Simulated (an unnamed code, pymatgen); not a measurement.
# From a powder pattern to the unit cell

A single-phase powder gives the lines below with Co Kα (mean) X-rays, λ = 1.79026 Å. It contains S and Be. Its calculated density is 2.84 g/cm³.

The pattern is calculated, not measured: kinematic powder X-ray diffraction, neutral independent atoms without anomalous dispersion, Lorentz-polarisation factor of an unpolarised beam without monochromator (pymatgen; no thermal factor). In this Laue class inequivalent planes fall at the same angle; a line is named by one strong member, which may differ between radiations. Listed are lines of intensity 1 or more between 10° and 90°.

2θ in degrees (relative intensity): 35.702 (20), 43.356 (100), 48.690 (12), 61.823 (15), 64.138 (22), 75.625 (1.9), 80.601 (15), 84.472 (14), 87.285 (12)

Q: What are the crystal system, the lattice parameters and the possible space groups?

A cell with hexagonal axes accounts for every line: 1/d² = 4(h² + hk + k²)/(3a²) + l²/c². Least squares over the listed lines gives 4/(3a²) = 0.117273 and 1/c² = 0.053021 Å⁻².

| 2θ (°) | 1/d² obs | hkl | 1/d² calc |
| --- | --- | --- | --- |
| 35.702 | 0.11728 | 100 | 0.11727 |
| 43.356 | 0.17029 | 011 | 0.17029 |
| 48.690 | 0.21208 | 002 | 0.21208 |
| 61.823 | 0.32936 | 102 | 0.32936 |
| 64.138 | 0.35182 | 110 | 0.35182 |
| 75.625 | 0.46910 | 200 | 0.46909 |
| 80.601 | 0.52211 | 201 | 0.52211 |
| 84.472 | 0.56391 | 112 | 0.56390 |
| 87.285 | 0.59446 | 103 | 0.59446 |

Cell: a = 3.3719 Å, c = 4.3429 Å; volume 42.8 Å³.

In the true structure no condition holds for general hkl: the lattice is primitive. The space group sets no further condition on zones or rows. Absences alone leave P3, P-3, P312, P321, P3m1, P31m, P-31m, P-3m1, P6, P-6, P6/m, P622, P6mm, P-6m2, P-62m and P6/mmm; intensities must choose among them. The listed lines don't settle it: they also obey conditions that the true group lacks (for one, hhl: l=2n), since the lines that break them are weak, overlapped or out of range. Groups such as P31c, P-31c, P6_3mc, P-62c, P6_3/mmc, P6_3, P6_3/m and P6_322, each with conditions of its own, can't be excluded from this list.

The cell's mass is ρV/1.6605 = 73 u, which 1 × BeS2 (73.14 u each) matches.

Structure used (BeS₂, P-3m1 (no. 164)):

| site | atom | x | y | z |
| --- | --- | --- | --- | --- |
| 2d | S | 2/3 | 1/3 | 0.7366 |
| 1a | Be | 0 | 0 | 0 |

A made-up structure: cell and coordinates come from a PBE relaxation of a made-up starting structure.

Measured cost of the runs behind these results (BeS2), all on 4 threads of Arm Neoverse V2, shared host:

| program | run | level | atoms | k-mesh | cutoff | wall time |
| --- | --- | --- | --- | --- | --- | --- |
| pymatgen | X-ray powder pattern | – | – | – | – | 1 s |
| unnamed code | cell relaxation | PBE | 3 | 9×9×6 | 420 eV | 3.6 s |

[A formula made up here can match a known compound.]
